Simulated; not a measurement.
Entries from a set of simulations; values are calculated unless marked as measured.

## The perfect V wire along [110], 33 atoms a period

The cell holds 33 atoms: 33 V. Its edges and angles: a = 18.760 Å, b = 15.257 Å, c = 3.963 Å, α = 90.0°, β = 90.0°, γ = 90.0°. Vacuum lies along a and b. The structure's axis is c.

```yaml
method: DFT PBE, plane waves, PAW; relaxation of a wire's period; PAW set soft_1 (and 1 further level or step)
program: unnamed code
settings_of_one_run: cutoff 420 eV, 1×1×19 k-mesh, Fermi-Dirac occupations, smearing width 0.05 eV, PAW set soft 1
cost: 2 runs, 37 min in all on 4 threads of Arm Neoverse V1, shared host (the runs of this entry)
notes: This run has no spin polarisation, although V can carry a moment. Values taken over the cell’s volume include its vacuum.
cell_length_pbe: 3.963 Å
ballistic_conductance_by_band_crossings_a_lower_bound_pbe: 9 G₀
```

Under PBE the cell's length is 3.96 Å, and the bands cross the Fermi level 9 times between Γ and Z, which gives a perfect wire at least 9 G₀ (opposite crossings within one step of the path cancel in such a count). No spin was allowed, though thin wires with open d shells can turn magnetic.

[Logs are printed without paths, hosts, clocks, repeated set-up lines and the standing remarks that a program may print on its own settings, such as how far it seeks lower states.]

[Hosts, paths, dates, database ids (printed as entryN), source tags and the programs' standing remarks are cut or masked in the printed files.]
